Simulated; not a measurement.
# Transmission past a defect: SiC wire along [110], 4 atoms a period, H-terminated, Co placed on top of one Si

Wanted: the relaxed defect and the transmission past it, beside the channels of the perfect wire.

Program: an electronic-structure code. Level of theory: DFT PBE, plane waves, PAW; relaxation of a wire's period, in the first sound run; inputs show where later runs differ. Results are calculated unless marked as measured.

## (1) Starting point

The cell holds 10 atoms: 6 H, 2 Si and 2 C. Its edges and angles: a = 11.580 Å, b = 10.749 Å, c = 3.097 Å, α = 90.0°, β = 90.0°, γ = 90.0°. Vacuum lies along a and b. The structure's axis is c.

## (2) Relaxation of atoms and period

Band widths follow the bond lengths, so the wire is relaxed first. The atoms and the third cell vector are free; the box across stays fixed as vacuum. A Fermi-Dirac smearing is set since the result may be a metal. The pressure printed is a third of the stress's trace over the whole box, vacuum included; only the stress along the axis is relaxed.

input.yaml reads:

```yaml
crystal:
  lattice:
    - [11.58, 0.0, 0.0]
    - [0.0, 10.749, 0.0]
    - [0.0, 0.0, 3.0971277016]
  atoms:
    - { symbol: H, position: [0.293609672, 0.539631589, 0.0] }
    - { symbol: Si, position: [0.36690025, 0.427970041, 0.0] }
    - { symbol: C, position: [0.650579007, 0.572035894, 0.0] }
    - { symbol: H, position: [0.706419447, 0.657111359, 0.0] }
    - { symbol: H, position: [0.706419447, 0.486960429, 0.0] }
    - { symbol: C, position: [0.461459836, 0.427970041, 0.5] }
    - { symbol: H, position: [0.482728843, 0.683697442, 0.5] }
    - { symbol: H, position: [0.517300276, 0.342894577, 0.5] }
    - { symbol: Si, position: [0.556019421, 0.572035894, 0.5] }
    - { symbol: H, position: [0.293609672, 0.316308494, 0.0] }
kpoints:
  mp_grid: { grid: [1, 1, 26] }
scf:
  occupations: { method: fermi_dirac, width: 0.05 }
hamiltonian:
  xc: pbe
relax:
  cell: { fix: [a, b, alpha, beta, gamma] }
  max_steps: 60
```

Run with:

```sh
> dft run input.yaml --threads 4 --pin off --max-ram 16384MiB --backend cpu --events-out ev --progress --plain --runs-dir out
```

Numbers of over 12 decimals in the logs are rounded to 6 here.

Output:

```text
Engine: dft, x86_64-unknown-linux-gnu
Pseudopotentials: kind: paw
Pseudopotential: H, paw, valence charge 1, recommended cutoff 420 eV (normal), H.paw
Pseudopotential: Si, paw, valence charge 4, recommended cutoff 420 eV (normal), Si.paw
Pseudopotential: C, paw, valence charge 4, recommended cutoff 420 eV (normal), C.paw
Functional definition: PBE
  parameter kappa = 0.804
  parameter beta = 0.066725
  exchange = pbe_x(kappa = kappa, mu = beta*pi^2/3)
  correlation = pbe_c(beta = beta)
Crystal: 10 atoms, lattice volume = 385.510 Å³
Basis set: ecut = 420 eV, 7511 PW (Γ), exchange–correlation on 160×144×48 points (8 copies of the dense FFT grid, shifted against one another)
Bands: 21, of which v1, the nominal top of the filled ones, is band 11 counted from 1 (10 counted from 0)
Symmetry: 2 space group operations
Space group: Pm (ITA 6), of the structure as read, at distance tolerance 7.3e-5 Å
k-points: 14 of 26
Non-local potential: H, projectors of the file, l = 0: 2, l = 1: 1
Non-local potential: Si, projectors of the file, l = 0: 2, l = 1: 2, l = 2: 2
Non-local potential: C, projectors of the file, l = 0: 2, l = 1: 2, l = 2: 1
PAW form: soft (Blöchl's): semilocal exchange-correlation on the pseudo side does not see the compensation charge
PAW one-centre angular grid: H, 110 points (default); XC on 64 Gauss nodes
PAW one-centre angular grid: Si, 110 points (default); XC on 64 Gauss nodes
PAW one-centre angular grid: C, 110 points (default); XC on 64 Gauss nodes
Initial density: superposition of atomic densities (neutral atoms: chi_scale 0, normalization atom), corrected by the library's trained network
Initial wavefunctions: pseudopotential atomic-orbital guess
Functional: x = pbe(κ = 0.804, μ = 0.219515), c = pbe(β = 0.066725)
SCF iter   1: F=—  HF=-1869.846029 eV  |F-HF|=—  |Δ(HF+E_count)|=         —  Δρ=1.97e-3  dr2=2.27e-2  ethr=1.77e-3  ⟨swp⟩=8.4  Hψ=2187  notcnv=0  defer=7
preconditioner: auto → Resta (q_TF=auto, 1.693 Å⁻¹)  ε∞=1.6  [insulator: Δε(μ)=4.254 eV  Ē_g=11.347 eV  σ=0.050 eV  W_gap=1.00  n_scr=26 (ndim 8)  ℏωp=8.9 eV  f_vac=0.658  D(μ)=0.00/eV (n_scr^D=0)  ε∞_Penn≈1.6  vacuum switching on, ρ_ref=9.3e-3 e/Å³]
SCF iter   2: F=—  HF=-1869.851160 eV  |F-HF|=—  |Δ(HF+E_count)|=   5.13e-3  Δρ=8.08e-4  dr2=3.86e-3  ethr=1.03e-4  ⟨swp⟩=2.3  Hψ=587  notcnv=0  defer=61
SCF iter   3: F=—  HF=-1869.852783 eV  |F-HF|=—  |Δ(HF+E_count)|=   1.62e-3  Δρ=3.46e-4  dr2=7.13e-4  ethr=1.75e-5  ⟨swp⟩=2.1  Hψ=418  notcnv=0  defer=61
SCF iter   4: F=—  HF=-1869.853568 eV  |F-HF|=—  |Δ(HF+E_count)|=   7.84e-4  Δρ=7.57e-5  dr2=3.80e-5  ethr=3.24e-6  ⟨swp⟩=2.4  Hψ=444  notcnv=0  defer=61
SCF iter   5: F=—  HF=-1869.853623 eV  |F-HF|=—  |Δ(HF+E_count)|=   5.50e-5  Δρ=3.02e-5  dr2=3.77e-6  ethr=1.73e-7  ⟨swp⟩=2.4  Hψ=431  notcnv=0  defer=61
SCF iter   6: F=—  HF=-1869.853624 eV  |F-HF|=—  |Δ(HF+E_count)|=   9.58e-7  Δρ=8.60e-6  dr2=2.35e-7  ethr=1.71e-8  ⟨swp⟩=2.1  Hψ=367  notcnv=0  defer=61
SCF iter   7: F=-1869.853624 eV  HF=-1869.853624 eV  |F-HF|=8.96e-9  |Δ(HF+E_count)|=   1.64e-7  Δρ=2.69e-6  dr2=3.47e-8  ethr=4.55e-10  ⟨swp⟩=5.0  Hψ=937  notcnv=0
SCF 1 converged in 7 iterations: F = -1869.853624 eV  dr2 = 3.47e-8
  greatest PAW one-centre occupation: 0.644 electrons in one spin orbital (limit 2), on the C atom at site 2 (counted from 0), in its partial waves of l = 0
relax step   1: F+E_penalty+E_count = -1869.85362399 eV  Δ(F+E_penalty+E_count) = +0.000e0 eV  max|allowed force component| = 1.146e0 eV/Å  Δτ_max = 0.0000 Å  P = -0.012 GPa  Ω = 385.510 Å³  fix = [a, b, alpha, beta, gamma]  reactions: a -0.282, b -0.144 GPa; gamma -0.138 GPa/rad  (7 SCF iters, dr2 threshold 1.00e-7 eV, accepted)
Crystal: 10 atoms, lattice volume = 392.795 Å³
Basis set: ecut = 420 eV, 7667 PW (Γ), exchange–correlation on 160×144×48 points (8 copies of the dense FFT grid, shifted against one another)
Initial density: handed on by an earlier stage of this run
Initial wavefunctions: those handed on with the density
iter 1 solved again at ethr=1.92e-4 eV; its pass at ethr=3.10e-3 eV (dr2=4.23e-2 eV) is discarded
SCF iter   1: F=—  HF=-1869.944363 eV  |F-HF|=—  |Δ(HF+E_count)|=         —  Δρ=3.23e-3  dr2=4.42e-2  ethr=1.92e-4  ⟨swp⟩=1.8  Hψ=1887  notcnv=0
preconditioner: auto → Resta (q_TF=auto, 1.688 Å⁻¹)  ε∞=1.6  [insulator: Δε(μ)=4.581 eV  Ē_g=11.377 eV  σ=0.050 eV  W_gap=1.00  n_scr=26 (ndim 8)  ℏωp=8.8 eV  f_vac=0.672  D(μ)=0.00/eV (n_scr^D=0)  ε∞_Penn≈1.6  vacuum switching on, ρ_ref=9.4e-3 e/Å³]
SCF iter   2: F=—  HF=-1869.933328 eV  |F-HF|=—  |Δ(HF+E_count)|=   1.10e-2  Δρ=1.51e-3  dr2=5.59e-3  ethr=1.92e-4  ⟨swp⟩=3.5  Hψ=547  notcnv=0
SCF iter   3: F=—  HF=-1869.932755 eV  |F-HF|=—  |Δ(HF+E_count)|=   5.74e-4  Δρ=4.49e-4  dr2=5.59e-4  ethr=2.54e-5  ⟨swp⟩=2.3  Hψ=454  notcnv=0
SCF iter   4: F=—  HF=-1869.932807 eV  |F-HF|=—  |Δ(HF+E_count)|=   5.24e-5  Δρ=7.04e-5  dr2=1.43e-5  ethr=2.54e-6  ⟨swp⟩=2.2  Hψ=430  notcnv=0
SCF iter   5: F=—  HF=-1869.932812 eV  |F-HF|=—  |Δ(HF+E_count)|=   4.95e-6  Δρ=2.46e-5  dr2=2.69e-6  ethr=4.55e-9  ⟨swp⟩=6.0  Hψ=1015  notcnv=0
SCF iter   6: F=-1869.932812 eV  HF=-1869.932812 eV  |F-HF|=2.16e-8  |Δ(HF+E_count)|=   4.12e-7  Δρ=5.78e-6  dr2=1.18e-7  ethr=4.55e-9  ⟨swp⟩=5.1  Hψ=933  notcnv=0
SCF 2 converged in 6 iterations: F = -1869.932812 eV  dr2 = 1.18e-7
  greatest PAW one-centre occupation: 0.648 electrons in one spin orbital (limit 2), on the C atom at site 2 (counted from 0), in its partial waves of l = 0
relax step   2: F+E_penalty+E_count = -1869.93281175 eV  Δ(F+E_penalty+E_count) = -7.919e-2 eV  max|allowed force component| = 1.736e-1 eV/Å  Δτ_max = 0.0522 Å  P = -0.062 GPa  Ω = 392.795 Å³  energy of the carried Pulay correction = -2.810e-3 eV  fix = [a, b, alpha, beta, gamma]  reactions: a +0.008, b +0.108 GPa; gamma +0.151 GPa/rad  (6 SCF iters, dr2 threshold 1.00e-6 eV, accepted)
Crystal: 10 atoms, lattice volume = 391.500 Å³
Basis set: ecut = 420 eV, 7631 PW (Γ), exchange–correlation on 160×144×48 points (8 copies of the dense FFT grid, shifted against one another)
iter 1 solved again at ethr=2.57e-5 eV; its pass at ethr=3.10e-3 eV (dr2=5.65e-3 eV) is discarded
SCF iter   1: F=—  HF=-1869.943338 eV  |F-HF|=—  |Δ(HF+E_count)|=         —  Δρ=1.24e-3  dr2=5.98e-3  ethr=2.57e-5  ⟨swp⟩=2.4  Hψ=1684  notcnv=0
preconditioner: auto → Resta (q_TF=auto, 1.689 Å⁻¹)  ε∞=1.6  [insulator: Δε(μ)=4.660 eV  Ē_g=11.424 eV  σ=0.050 eV  W_gap=1.00  n_scr=26 (ndim 8)  ℏωp=8.8 eV  f_vac=0.666  D(μ)=0.00/eV (n_scr^D=0)  ε∞_Penn≈1.6  vacuum switching on, ρ_ref=9.5e-3 e/Å³]
SCF iter   2: F=—  HF=-1869.941832 eV  |F-HF|=—  |Δ(HF+E_count)|=   1.51e-3  Δρ=5.30e-4  dr2=6.36e-4  ethr=2.57e-5  ⟨swp⟩=2.1  Hψ=409  notcnv=0
SCF iter   3: F=—  HF=-1869.941795 eV  |F-HF|=—  |Δ(HF+E_count)|=   3.65e-5  Δρ=2.13e-4  dr2=9.79e-5  ethr=2.89e-6  ⟨swp⟩=2.2  Hψ=429  notcnv=0
SCF iter   4: F=—  HF=-1869.941792 eV  |F-HF|=—  |Δ(HF+E_count)|=   3.73e-6  Δρ=3.45e-5  dr2=4.02e-6  ethr=4.45e-7  ⟨swp⟩=2.9  Hψ=476  notcnv=0
SCF iter   5: F=-1869.941791 eV  HF=-1869.941791 eV  |F-HF|=5.17e-8  |Δ(HF+E_count)|=   2.25e-7  Δρ=1.03e-5  dr2=3.26e-7  ethr=4.55e-9  ⟨swp⟩=5.0  Hψ=934  notcnv=0
SCF 3 converged in 5 iterations: F = -1869.941791 eV  dr2 = 3.26e-7
relax step   3: F+E_penalty+E_count = -1869.94179143 eV  Δ(F+E_penalty+E_count) = -8.980e-3 eV  max|allowed force component| = 4.137e-2 eV/Å  Δτ_max = 0.0201 Å  P = -0.063 GPa  Ω = 391.500 Å³  energy of the carried Pulay correction = -2.314e-3 eV  fix = [a, b, alpha, beta, gamma]  reactions: a -0.031, b -0.017 GPa; gamma +0.011 GPa/rad  (5 SCF iters, dr2 threshold 1.00e-6 eV, accepted)
[...]
relax step   4: F+E_penalty+E_count = -1869.94374245 eV  Δ(F+E_penalty+E_count) = -1.951e-3 eV  max|allowed force component| = 1.055e-1 eV/Å  Δτ_max = 0.0272 Å  P = +0.007 GPa  Ω = 390.366 Å³  energy of the carried Pulay correction = -1.879e-3 eV  fix = [a, b, alpha, beta, gamma]  reactions: a +0.002, b -0.042 GPa; gamma -0.012 GPa/rad  (6 SCF iters, dr2 threshold 1.07e-7 eV, accepted)
[...]
relax step   5: F+E_penalty+E_count = -1869.94440838 eV  Δ(F+E_penalty+E_count) = -6.659e-4 eV  max|allowed force component| = 2.210e-2 eV/Å  Δτ_max = 0.0240 Å  P = +0.012 GPa  Ω = 390.649 Å³  energy of the carried Pulay correction = -1.988e-3 eV  fix = [a, b, alpha, beta, gamma]  reactions: a +0.018, b +0.018 GPa; gamma -0.000 GPa/rad  (5 SCF iters, dr2 threshold 6.96e-7 eV, accepted)
[...]
relax step   6: F+E_penalty+E_count = -1869.94454335 eV  Δ(F+E_penalty+E_count) = -1.350e-4 eV  max|allowed force component| = 9.508e-3 eV/Å  Δτ_max = 0.0127 Å  P = -0.005 GPa  Ω = 390.653 Å³  energy of the carried Pulay correction = -1.989e-3 eV  fix = [a, b, alpha, beta, gamma]  reactions: a -0.009, b -0.006 GPa; gamma +0.003 GPa/rad  (6 SCF iters, dr2 threshold 3.05e-8 eV, accepted)
Initial wavefunctions: pseudopotential atomic-orbital guess (no wavefunctions were taken with the density)
iter 1 solved again at ethr=1.89e-6 eV; its pass at ethr=3.10e-3 eV (dr2=4.15e-4 eV) is discarded
SCF iter   1: F=—  HF=-1869.945360 eV  |F-HF|=—  |Δ(HF+E_count)|=         —  Δρ=6.60e-5  dr2=9.27e-7  ethr=1.89e-6  ⟨swp⟩=3.5  Hψ=2982  notcnv=0
eigensolver tolerance schedule: the retry pair's looser diagonalisation over-reported the residual by 447.31 of it (diagonalisation noise at 0.37 of the residual, at the tolerance the schedule requests for it); recorded, not acted on — ethr = c·dr2/N_el stays at c = 1.0e-1
preconditioner: auto → Resta (q_TF=auto, 1.689 Å⁻¹)  ε∞=1.6  [insulator: Δε(μ)=4.620 eV  Ē_g=11.425 eV  σ=0.050 eV  W_gap=1.00  n_scr=26 (ndim 8)  ℏωp=8.8 eV  f_vac=0.666  D(μ)=0.00/eV (n_scr^D=0)  ε∞_Penn≈1.6  vacuum switching on, ρ_ref=9.5e-3 e/Å³]
SCF iter   2: F=—  HF=-1869.946367 eV  |F-HF|=—  |Δ(HF+E_count)|=   1.01e-3  Δρ=3.32e-5  dr2=2.20e-7  ethr=4.21e-9  ⟨swp⟩=2.6  Hψ=518  notcnv=0
SCF iter   3: F=—  HF=-1869.946863 eV  |F-HF|=—  |Δ(HF+E_count)|=   4.96e-4  Δρ=6.81e-6  dr2=4.19e-8  ethr=9.98e-10  ⟨swp⟩=2.6  Hψ=556  notcnv=0
SCF iter   4: F=—  HF=-1869.946897 eV  |F-HF|=—  |Δ(HF+E_count)|=   3.38e-5  Δρ=8.78e-7  dr2=2.33e-9  ethr=1.91e-10  ⟨swp⟩=2.0  Hψ=447  notcnv=0
SCF iter   5: F=—  HF=-1869.946898 eV  |F-HF|=—  |Δ(HF+E_count)|=   8.44e-7  Δρ=2.47e-7  dr2=4.15e-10  ethr=1.06e-11  ⟨swp⟩=2.7  Hψ=494  notcnv=0
SCF iter   6: F=-1869.946898 eV  HF=-1869.946898 eV  |F-HF|=5.58e-10  |Δ(HF+E_count)|=  5.46e-10  Δρ=8.55e-8  dr2=3.23e-11  ethr=1.00e-12  ⟨swp⟩=5.6  Hψ=956  notcnv=0
SCF 7 converged in 6 iterations: F = -1869.946898 eV  dr2 = 3.23e-11
relax step   7: F+E_penalty+E_count = -1869.94689773 eV  Δ(F+E_penalty+E_count) = -2.354e-3 eV  max|allowed force component| = 9.572e-3 eV/Å  Δτ_max = 0.0000 Å  P = +0.002 GPa  Ω = 390.653 Å³  fix = [a, b, alpha, beta, gamma]  reactions: a -0.005, b -0.007 GPa; gamma +0.000 GPa/rad  stress off target by 1.84e-2 GPa on what of the cell is left free  SCF on the basis re-selected at this cell (its energy is not comparable with the rows above)  (6 SCF iters)
basis re-selected at this cell: Δ(F+E_penalty+E_count) = -2.354e-3 eV, ΔP = +0.007 GPa vs the last step (what re-selecting the basis moved, of the pressure what is left beyond the Pulay correction that the steps carried, after the strain that the cell walked since its last selection, with what the two solves' SCF thresholds leave and, on support functions, any second-order correction that the steps lacked; it is no m [...]
SCF converged after 6 iterations
Free energy (F): -1869.946898 eV
Harris-Foulkes:  -1869.946898 eV  (|F-HF|=5.58e-10)
Internal energy: -1869.946898 eV  (E = F + TS)
E sigma→0 (E₀):  -1869.946898 eV
Fermi energy:    -1.755733 eV
--- Per-component energies (eV) ---
  E_band       = -193.812623
  E_kinetic    = 347.631595
  E_local      = -2663.210099  (includes V_loc(G=0)·N_el)
  E_nonlocal   = 114.594130
  E_hartree    = 1156.786142
  E_xc         = -261.718883
  E_vxc        = -283.611265  (∫ρ·V_xc dr)
  E_paw        = -1227.737184  (= ΣΔE_a)
  E_vpaw       = -22.781550  (= ΣTr[D̂ρ^β])
  E_aug_tail   = -0.007774  (compensation charges beyond the density's cutoff)
  E_ewald      = 663.715177
  E_smearing   = -0.000000  (= −TS)
  E_closure    = 0.000000  (closes the sum)
  Σ components = -1869.946898   (vs F -1869.946898, Δ=0.00e0)
--- Forces (eV/Å), atoms counted from 1 ---
  atom   1  H     -0.00194133    -0.00174812     0.00000000
  atom   2  Si    -0.00023428    -0.00147414     0.00000000
  atom   3  C      0.00367735    -0.00957224     0.00000000
  atom   4  H     -0.00146173    -0.00005550     0.00000000
  atom   5  H     -0.00143566     0.00335041     0.00000000
  atom   6  C      0.00135466    -0.00028356     0.00000000
  atom   7  H      0.00224471    -0.00120164     0.00000000
  atom   8  H     -0.00078971     0.00277196     0.00000000
  atom   9  Si    -0.00065686     0.00626187     0.00000000
  atom  10  H     -0.00075543     0.00195140     0.00000000
  max |Σ_I F_I| component: 1.71e-6 eV/Å
--- Stress (GPa, compression-positive) ---
       -0.004590      -0.000458       0.000000
       -0.000458      -0.006797       0.000000
        0.000000       0.000000       0.018399
  P = ⅓ Tr σ = 0.0023 GPa (0.023 kbar)
--- Relaxed structure (6 steps of the walk, 6 accepted, 1 SCFs on fresh bases) ---
  F+E_penalty+E_count = -1869.94689773 eV   max|allowed force component| = 9.572e-3 eV/Å   (the final SCF, on the basis selected at the relaxed cell)
  cell:  # Å, volume = 390.6532 Å³
    - [11.58, 0, 0.0]
    - [0, 10.749, 0.0]
    - [0.0, 0.0, 3.138447]
  atoms:
    - { symbol: H, position: [0.287120, 0.537065, 0.0] }
    - { symbol: Si, position: [0.367590, 0.428076, 0.0] }
    - { symbol: C, position: [0.650618, 0.570227, 0.0] }
    - { symbol: H, position: [0.707816, 0.652153, 0.0] }
    - { symbol: H, position: [0.706843, 0.487419, 0.0] }
    - { symbol: C, position: [0.458408, 0.433442, 0.5] }
    - { symbol: H, position: [0.488619, 0.687049, 0.5] }
    - { symbol: H, position: [0.511972, 0.348164, 0.5] }
    - { symbol: Si, position: [0.560481, 0.570918, 0.5] }
    - { symbol: H, position: [0.295579, 0.312102, 0.0] }
```

Wall time 15 s (4 threads of Intel Xeon Platinum 8488C (Sapphire Rapids), shared host); peak memory 0.71 GiB; 51 s of CPU time.

The steps of the relaxation:

| step | energy less that of the first step (eV) | largest force component (eV/Å) | pressure (GPa) | volume (Å³) |
| --- | --- | --- | --- | --- |
| 1 | 0.0000 | 1.1462 | -0.01 | 385.51 |
| 2 | -0.0792 | 0.1736 | -0.06 | 392.80 |
| 3 | -0.0882 | 0.0414 | -0.06 | 391.50 |
| 4 | -0.0901 | 0.1055 | 0.01 | 390.37 |
| 5 | -0.0908 | 0.0221 | 0.01 | 390.65 |
| 6 | -0.0909 | 0.0095 | -0.01 | 390.65 |
| 7* | -0.0933 | 0.0096 | 0.00 | 390.65 |

Relaxation steps marked * repeat the geometry before them on a plane-wave basis chosen anew for their cell, so energy and pressure can jump there.

Forces are held to the 2 operations that the run works with; a distortion that breaks them can't arise in this run.

| cell as run | before | after | change |
| --- | --- | --- | --- |
| c (Å) | 3.097 | 3.138 | +1.3 % |

The atoms that moved most (Å, along periodic axes as changes of fractional coordinates times the final cell, across vacuum about the mean position):

| atom | dx | dy | dz | length |
| --- | --- | --- | --- | --- |
| H8 | -0.062 | 0.057 | 0.000 | 0.084 |
| H1 | -0.075 | -0.028 | 0.000 | 0.080 |
| H7 | 0.068 | 0.036 | 0.000 | 0.077 |
| C6 | -0.035 | 0.059 | 0.000 | 0.069 |
| H4 | 0.016 | -0.053 | 0.000 | 0.056 |
| Si9 | 0.052 | -0.012 | 0.000 | 0.053 |
| H10 | 0.023 | -0.045 | 0.000 | 0.051 |
| C3 | 0.000 | -0.019 | 0.000 | 0.019 |

Numbers from this step:

```
cell length along the wire : 3.138 Å
```

The cell's length comes to 3.138 Å with spin left out.

(Continued in part 2 of 3.)

[Logs are printed without paths, hosts, clocks, repeated set-up lines and the standing remarks that a program may print on its own settings, such as how far it seeks lower states.]

[Hosts, paths, dates, database ids (printed as entryN), source tags and the programs' standing remarks are cut or masked in the printed files.]
